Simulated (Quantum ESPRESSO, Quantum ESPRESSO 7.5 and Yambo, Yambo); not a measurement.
**Quasiparticle gap of Ti2CO2 (MXene monolayer) in Yambo**

Aim: the G0W0 gap of Ti2CO2 (MXene monolayer) on PBE, step by step.

Calculated with Quantum ESPRESSO 7.5 and Yambo 5.3.0; PBE and many-body steps on it, plane waves.

## (1) The structure

The cell holds 5 atoms: 1 C, 2 Ti and 2 O. Cell: a = 3.029 Å, b = 3.029 Å, c = 18.000 Å, α = 90.0°, β = 90.0°, γ = 120.0°. Vacuum lies along c.

The structure was relaxed with PBE. The runs that relaxed it are not among those shown.

## (2) Ground state

This step: Quantum ESPRESSO 7.5; DFT, PBE, plane waves, norm-conserving pseudopotentials.

The ground-state density comes first.

Contents of pw.in:

```
&control
  calculation = 'scf'
  prefix = 'x'
  outdir = 'o'
  pseudo_dir = 'pseudo'
/
&system
  ibrav = 0
  nat = 5
  ntyp = 3
  ecutwfc = 76.0
  nbnd = 26
  force_symmorphic = .true.
/
&electrons
  conv_thr = 1e-10
  electron_maxstep = 80
  mixing_beta = 0.5
/
ATOMIC_SPECIES
  C 12.011 C.upf
  Ti 47.867 Ti.upf
  O 15.999 O.upf
CELL_PARAMETERS angstrom
  3.0291319130 -0.0000000002 0.0000000000
  -1.5145659563 2.6233051882 0.0000000000
  0.0000000000 0.0000000000 18.0000000000
ATOMIC_POSITIONS crystal
  C 0.0000000000 0.0000000000 0.5000000000
  Ti 0.3333333333 0.6666666667 0.5725987527
  Ti 0.6666666667 0.3333333333 0.4274012473
  O 0.6666666667 0.3333333333 0.6228029936
  O 0.3333333333 0.6666666667 0.3771970064
K_POINTS automatic
  12 12 1 0 0 0
```

Run with:

```
$ OMP_NUM_THREADS=1 mpirun -n 8 pw.x -nk 8 -in pw.in > pw.out
```

Log:

```text
Program PWSCF v.7.5 starts

     This program is part of the open-source Quantum ESPRESSO suite
     for quantum simulation of materials; please cite
         "P. Giannozzi et al., J. Phys.:Condens. Matter 21 395502 (2009);
         "P. Giannozzi et al., J. Phys.:Condens. Matter 29 465901 (2017);
         "P. Giannozzi et al., J. Chem. Phys. 152 154105 (2020);
     in publications or presentations arising from this work. More details at
     Message from routine setup:
     using ibrav=0 with symmetry is DISCOURAGED, use correct ibrav instead

     G-vector sticks info

     bravais-lattice index     =            0
     lattice parameter (alat)  =       5.7242  a.u.
     unit-cell volume          =     965.2418 (a.u.)^3
     number of atoms/cell      =            5
     number of atomic types    =            3
     number of electrons       =        40.00
     number of Kohn-Sham states=           26
     kinetic-energy cutoff     =      76.0000  Ry
     charge density cutoff     =     304.0000  Ry
     scf convergence threshold =      1.0E-10
     mixing beta               =       0.5000
     number of iterations used =            8  plain     mixing
     Exchange-correlation= PBE
                           (   1   4   3   4   0   0   0)

     celldm(1)=   5.724230  celldm(2)=   0.000000  celldm(3)=   0.000000
     celldm(4)=   0.000000  celldm(5)=   0.000000  celldm(6)=   0.000000

     crystal axes: (cart. coord. in units of alat)
               a(1) = (   1.000000  -0.000000   0.000000 )
               a(2) = (  -0.500000   0.866025   0.000000 )
               a(3) = (   0.000000   0.000000   5.942297 )

     reciprocal axes: (cart. coord. in units 2 pi/alat)
               b(1) = (  1.000000  0.577350 -0.000000 )
               b(2) = (  0.000000  1.154701 -0.000000 )
               b(3) = ( -0.000000 -0.000000  0.168285 )
     Pseudo is Norm-conserving + core correction, Zval =  4.0
     Generated using ONCVPSP code by D. R. Hamann
     Using radial grid of 1248 points,  4 beta functions with:
     Pseudo is Norm-conserving + core correction, Zval = 12.0
     Generated using ONCVPSP code by D. R. Hamann
     Using radial grid of 1586 points,  6 beta functions with:
     Pseudo is Norm-conserving + core correction, Zval =  6.0
     Generated using ONCVPSP code by D. R. Hamann
     Using radial grid of  936 points,  5 beta functions with:
     C                 4.00    12.01100     C ( 1.00)
     Ti               12.00    47.86700     Ti( 1.00)
     O                 6.00    15.99900     O ( 1.00)

     12 Sym. Ops., with inversion, found

   Cartesian axes

     site n.     atom                  positions (alat units)
         1        C      tau(   1) = (   0.0000000   0.0000000   2.9711483  )
         2        Ti     tau(   2) = (  -0.0000000   0.5773503   3.4025516  )
         3        Ti     tau(   3) = (   0.5000000   0.2886751   2.5397449  )
         4        O      tau(   4) = (   0.5000000   0.2886751   3.7008801  )
         5        O      tau(   5) = (  -0.0000000   0.5773503   2.2414165  )

     number of k points=    19
                       cart. coord. in units 2pi/alat
        k(    1) = (   0.0000000   0.0000000   0.0000000), wk =   0.0138889
        k(    2) = (   0.0000000   0.0962250   0.0000000), wk =   0.0833333
        k(    3) = (   0.0000000   0.1924501   0.0000000), wk =   0.0833333
        k(    4) = (   0.0000000   0.2886751   0.0000000), wk =   0.0833333
        k(    5) = (   0.0000000   0.3849002   0.0000000), wk =   0.0833333
        k(    6) = (   0.0000000   0.4811252   0.0000000), wk =   0.0833333
        k(    7) = (  -0.0000000  -0.5773503   0.0000000), wk =   0.0416667
        k(    8) = (   0.0833333   0.1443376   0.0000000), wk =   0.0833333
        k(    9) = (   0.0833333   0.2405626   0.0000000), wk =   0.1666667
        k(   10) = (   0.0833333   0.3367877   0.0000000), wk =   0.1666667
     [... 7 further rows ...]
        k(   18) = (   0.2500000   0.5292377   0.0000000), wk =   0.1666667
        k(   19) = (   0.3333333   0.5773503   0.0000000), wk =   0.0277778

     Dense  grid:    86337 G-vectors     FFT dimensions: (  32,  32, 192)

     Initial potential from superposition of free atoms

     starting charge      39.9968, renormalised to      40.0000
     Starting wfcs are   32 randomized atomic wfcs

     per-process dynamical memory:    68.5 Mb

     Self-consistent Calculation

     iteration #  1     ecut=    76.00 Ry     beta= 0.50

     total energy              =    -315.10558148 Ry
     estimated scf accuracy    <       2.28563863 Ry

     iteration #  2     ecut=    76.00 Ry     beta= 0.50

     total energy              =    -315.00851344 Ry
     estimated scf accuracy    <       5.54125307 Ry

     iteration #  3     ecut=    76.00 Ry     beta= 0.50

     total energy              =    -315.99603967 Ry
     estimated scf accuracy    <       0.27298583 Ry

     iteration #  4     ecut=    76.00 Ry     beta= 0.50

     total energy              =    -316.05266261 Ry
     estimated scf accuracy    <       0.15222657 Ry

     iteration #  5     ecut=    76.00 Ry     beta= 0.50

     total energy              =    -316.03260219 Ry
     estimated scf accuracy    <       0.05561419 Ry

     iteration #  6     ecut=    76.00 Ry     beta= 0.50

     total energy              =    -316.05658224 Ry
     estimated scf accuracy    <       0.03825881 Ry

     iteration #  7     ecut=    76.00 Ry     beta= 0.50

     total energy              =    -316.05274359 Ry
     estimated scf accuracy    <       0.02226951 Ry

     iteration #  8     ecut=    76.00 Ry     beta= 0.50

     total energy              =    -316.05342330 Ry
     estimated scf accuracy    <       0.00479888 Ry

     iteration #  9     ecut=    76.00 Ry     beta= 0.50

     total energy              =    -316.05396466 Ry
     estimated scf accuracy    <       0.00049284 Ry

     iteration # 10     ecut=    76.00 Ry     beta= 0.50

     total energy              =    -316.05411922 Ry
     estimated scf accuracy    <       0.00006045 Ry

[...]
total energy              =    -316.05412982 Ry
[...]
iteration # 15     ecut=    76.00 Ry     beta= 0.50

     total energy              =    -316.05412988 Ry
     estimated scf accuracy    <       0.00000004 Ry

     iteration # 16     ecut=    76.00 Ry     beta= 0.50

     total energy              =    -316.05412989 Ry
     estimated scf accuracy    <       0.00000001 Ry

     iteration # 17     ecut=    76.00 Ry     beta= 0.50

     total energy              =    -316.05412989 Ry
     estimated scf accuracy    <          1.2E-09 Ry

     iteration # 18     ecut=    76.00 Ry     beta= 0.50

     total energy              =    -316.05412989 Ry
     estimated scf accuracy    <          5.3E-10 Ry

     iteration # 19     ecut=    76.00 Ry     beta= 0.50

     End of self-consistent calculation

          k = 0.0000 0.0000 0.0000 ( 10733 PWs)   bands (ev):

   -56.9179 -56.8922 -33.2851 -33.0936 -32.9775 -32.9775 -32.9619 -32.9619
   -18.0579 -17.9765 -10.2613  -5.0778  -4.2624  -4.2624  -3.9146  -3.9146
    -3.6885  -0.3365   0.7887   0.7887   1.4387   1.4387   2.2502   2.2502
     2.3199   3.6850

          k = 0.0000 0.0962 0.0000 ( 10711 PWs)   bands (ev):

   -56.9136 -56.8886 -33.2756 -33.0985 -33.0034 -32.9943 -32.9855 -32.9670
   -18.0157 -17.9430 -10.2261  -5.0020  -4.3520  -4.2071  -4.0604  -3.8801
    -3.5187  -0.2227   0.0476   0.3226   1.6337   1.8938   2.1581   2.2867
     2.6687   3.6281

          k = 0.0000 0.1925 0.0000 ( 10750 PWs)   bands (ev):

   -56.9017 -56.8790 -33.2491 -33.1422 -33.0864 -33.0388 -33.0067 -32.9820
   -17.9063 -17.8550 -10.1077  -4.8615  -4.4356  -4.2842  -4.0627  -3.7935
    -3.2198  -1.1071  -0.2421  -0.1992   1.4891   2.1346   2.4226   2.7088
     3.0450   3.5285

          k = 0.0000 0.2887 0.0000 ( 10780 PWs)   bands (ev):

     [... further k-points ...]

     highest occupied, lowest unoccupied level (ev):     0.7887    1.1335

!    total energy              =    -316.05412989 Ry
     estimated scf accuracy    <          5.8E-11 Ry

     The total energy is the sum of the following terms:
     one-electron contribution =   -1972.69210775 Ry
     hartree contribution      =     989.13324546 Ry
     xc contribution           =     -55.86539996 Ry
     ewald contribution        =     723.37013236 Ry

     convergence has been achieved in  19 iterations

     XML data file, charge density, pseudopotentials, collected wavefunctions

=------------------------------------------------------------------------------=
   JOB DONE.
=------------------------------------------------------------------------------=
```

Run time: 23 s. Hardware: 8 MPI ranks of Intel Xeon at 2.60GHz (Ice Lake), shared host; peak memory 1 GiB; 3 min of CPU time.

Numbers from this step:

| Quantity | Value |
| --- | --- |
| total energy | -4300.1355 eV |
| gap | 0.3448 eV |
| k of the valence top | 0, 0, 0 |
| k of the conduction bottom | 0, -0.5, 0 |
| least direct gap | 0.6500 eV |

The gap is indirect, with the least direct gap 0.31 eV higher.

## (3) Bands along the symmetry lines

The cheap functional maps the bands first; the places of the edges decide which points the dearer methods must see.

pw.in: that of step 2 with these lines changed.

```diff
@@ -1,3 +1,3 @@
 &control
-  calculation = 'scf'
+  calculation = 'bands'
   prefix = 'x'
@@ -15,5 +15,6 @@
 &electrons
-  conv_thr = 1e-10
+  conv_thr = 1e-9
   electron_maxstep = 80
-  mixing_beta = 0.5
+  diago_full_acc = .true.
+  diago_thr_init = 5e-6
 /
@@ -33,3 +34,28 @@
   O 0.3333333333 0.6666666667 0.3771970064
-K_POINTS automatic
-  12 12 1 0 0 0
+K_POINTS crystal
+  25
+  0.00000000 0.00000000 0.00000000 1
+  0.06250000 0.00000000 0.00000000 1
+  0.12500000 0.00000000 0.00000000 1
+  0.18750000 0.00000000 0.00000000 1
+  0.25000000 0.00000000 0.00000000 1
+  0.31250000 0.00000000 0.00000000 1
+  0.37500000 0.00000000 0.00000000 1
+  0.43750000 0.00000000 0.00000000 1
+  0.50000000 0.00000000 0.00000000 1
+  0.47916667 0.04166667 0.00000000 1
+  0.45833333 0.08333333 0.00000000 1
+  0.43750000 0.12500000 0.00000000 1
+  0.41666666 0.16666666 0.00000000 1
+  0.39583333 0.20833333 0.00000000 1
+  0.37500000 0.25000000 0.00000000 1
+  0.35416666 0.29166666 0.00000000 1
+  0.33333333 0.33333333 0.00000000 1
+  0.29166666 0.29166666 0.00000000 1
+  0.25000000 0.25000000 0.00000000 1
+  0.20833333 0.20833333 0.00000000 1
+  0.16666666 0.16666666 0.00000000 1
+  0.12500000 0.12500000 0.00000000 1
+  0.08333333 0.08333333 0.00000000 1
+  0.04166667 0.04166667 0.00000000 1
+  0.00000000 0.00000000 0.00000000 1
```

Log:

```text
[banner, memory and clock lines left out]
Program PWSCF v.7.5 starts

     Atomic positions and unit cell read from directory:
     o/x.save/

     Message from routine setup:
     using ibrav=0 with symmetry is DISCOURAGED, use correct ibrav instead

     G-vector sticks info

     bravais-lattice index     =            0
     lattice parameter (alat)  =       5.7242  a.u.
     unit-cell volume          =     965.2418 (a.u.)^3
     number of atoms/cell      =            5
     number of atomic types    =            3
     number of electrons       =        40.00
     number of Kohn-Sham states=           26
     kinetic-energy cutoff     =      76.0000  Ry
     charge density cutoff     =     304.0000  Ry
     Exchange-correlation= PBE
                           (   1   4   3   4   0   0   0)

     celldm(1)=   5.724230  celldm(2)=   0.000000  celldm(3)=   0.000000
     celldm(4)=   0.000000  celldm(5)=   0.000000  celldm(6)=   0.000000

     crystal axes: (cart. coord. in units of alat)
               a(1) = (   1.000000  -0.000000   0.000000 )
               a(2) = (  -0.500000   0.866025   0.000000 )
               a(3) = (   0.000000   0.000000   5.942297 )

     reciprocal axes: (cart. coord. in units 2 pi/alat)
               b(1) = (  1.000000  0.577350 -0.000000 )
               b(2) = (  0.000000  1.154701 -0.000000 )
               b(3) = ( -0.000000 -0.000000  0.168285 )
     Pseudo is Norm-conserving + core correction, Zval =  4.0
     Generated using ONCVPSP code by D. R. Hamann
     Using radial grid of 1248 points,  4 beta functions with:
     Pseudo is Norm-conserving + core correction, Zval = 12.0
     Generated using ONCVPSP code by D. R. Hamann
     Using radial grid of 1586 points,  6 beta functions with:
     Pseudo is Norm-conserving + core correction, Zval =  6.0
     Generated using ONCVPSP code by D. R. Hamann
     Using radial grid of  936 points,  5 beta functions with:
     C                 4.00    12.01100     C ( 1.00)
     Ti               12.00    47.86700     Ti( 1.00)
     O                 6.00    15.99900     O ( 1.00)

     12 Sym. Ops., with inversion, found

   Cartesian axes

     site n.     atom                  positions (alat units)
         1        C      tau(   1) = (   0.0000000   0.0000000   2.9711483  )
         2        Ti     tau(   2) = (  -0.0000000   0.5773503   3.4025516  )
         3        Ti     tau(   3) = (   0.5000000   0.2886751   2.5397449  )
         4        O      tau(   4) = (   0.5000000   0.2886751   3.7008801  )
         5        O      tau(   5) = (  -0.0000000   0.5773503   2.2414165  )

     number of k points=    25
                       cart. coord. in units 2pi/alat
        k(    1) = (   0.0000000   0.0000000   0.0000000), wk =   0.0800000
        k(    2) = (   0.0625000   0.0360844   0.0000000), wk =   0.0800000
        k(    3) = (   0.1250000   0.0721688   0.0000000), wk =   0.0800000
[...]
[... 13 further rows ...]
        k(   24) = (   0.0416667   0.0721688   0.0000000), wk =   0.0800000
        k(   25) = (   0.0000000   0.0000000   0.0000000), wk =   0.0800000

     Dense  grid:    86337 G-vectors     FFT dimensions: (  32,  32, 192)

     The potential is recalculated from file :
     o/x.save/charge-density

     Starting wfcs are   32 randomized atomic wfcs

     Band Structure Calculation

     End of band structure calculation

          k = 0.0000 0.0000 0.0000 ( 10733 PWs)   bands (ev):

   -56.9180 -56.8923 -33.2852 -33.0937 -32.9776 -32.9776 -32.9620 -32.9619
   -18.0579 -17.9765 -10.2613  -5.0778  -4.2624  -4.2624  -3.9146  -3.9146
    -3.6885  -0.3365   0.7887   0.7887   1.4386   1.4386   2.2501   2.2501
     2.3198   3.6850

          k = 0.0625 0.0361 0.0000 ( 10707 PWs)   bands (ev):

[...]
2.5686   3.6512

          k = 0.1250 0.0722 0.0000 ( 10720 PWs)   bands (ev):

[...]
2.8666   3.5766

[...]
k = 0.0417 0.0722 0.0000 ( 10708 PWs)   bands (ev):

[...]
2.6147   3.6410

          k = 0.0000 0.0000 0.0000 ( 10733 PWs)   bands (ev):

[...]
-18.0579 -17.9765 -10.2613  -5.0778  -4.2624  -4.2624  -3.9146  -3.9146
    -3.6885  -0.3365   0.7887   0.7887   1.4386   1.4386   2.2501   2.2501
     2.3199   3.6850

     XML data file, pseudopotentials, collected wavefunctions
```

Run time: 5.6 s. Hardware: 8 MPI ranks; peak memory 0.8 GiB.

Numbers from this step:

```yaml
gap: 0.3448 eV
k_of_the_valence_top: 0, 0, 0
k_of_the_conduction_bottom: 0.5, 0, 0
least_direct_gap: 0.6499 eV
```

The gap is 0.345 eV, as in the run before at this level.

The electronic bands at the labelled points (eV, zero at the top of the highest filled band):

| point | band 17 | band 18 | band 19 | band 20 | band 21 | band 22 | band 23 | band 24 |
| --- | --- | --- | --- | --- | --- | --- | --- | --- |
| Γ | -4.48 | -1.13 | 0.00 | 0.00 | 0.65 | 0.65 | 1.46 | 1.46 |
| halfway | -3.93 | -2.82 | -1.41 | -1.38 | 0.60 | 1.46 | 1.79 | 2.36 |
| M | -4.06 | -3.51 | -1.87 | -1.53 | 0.34 | 1.59 | 2.18 | 2.19 |
| halfway | -4.13 | -3.36 | -2.45 | -2.16 | 0.88 | 1.59 | 1.85 | 2.32 |
| K | -4.10 | -3.12 | -2.81 | -2.81 | 1.15 | 1.57 | 1.57 | 2.37 |
| halfway | -3.93 | -2.83 | -2.11 | -1.55 | 0.78 | 1.65 | 1.88 | 2.19 |
| Γ | -4.48 | -1.13 | 0.00 | 0.00 | 0.65 | 0.65 | 1.46 | 1.46 |

[end of part 1 of 3]

[Paths, hosts, dates, memory and timing lines, banners, echoed tables and standing remarks are left out of the program output.]

[Logs are printed without paths, hosts, clocks, repeated set-up lines and the standing remarks that a program may print on its own settings, such as how far it seeks lower states.]

[Runs of the session that timed out or met a known fault of the program may be left out.]

[Hosts, paths, dates, database ids (printed as entryN), source tags and the programs' standing remarks are cut or masked in the printed files.]
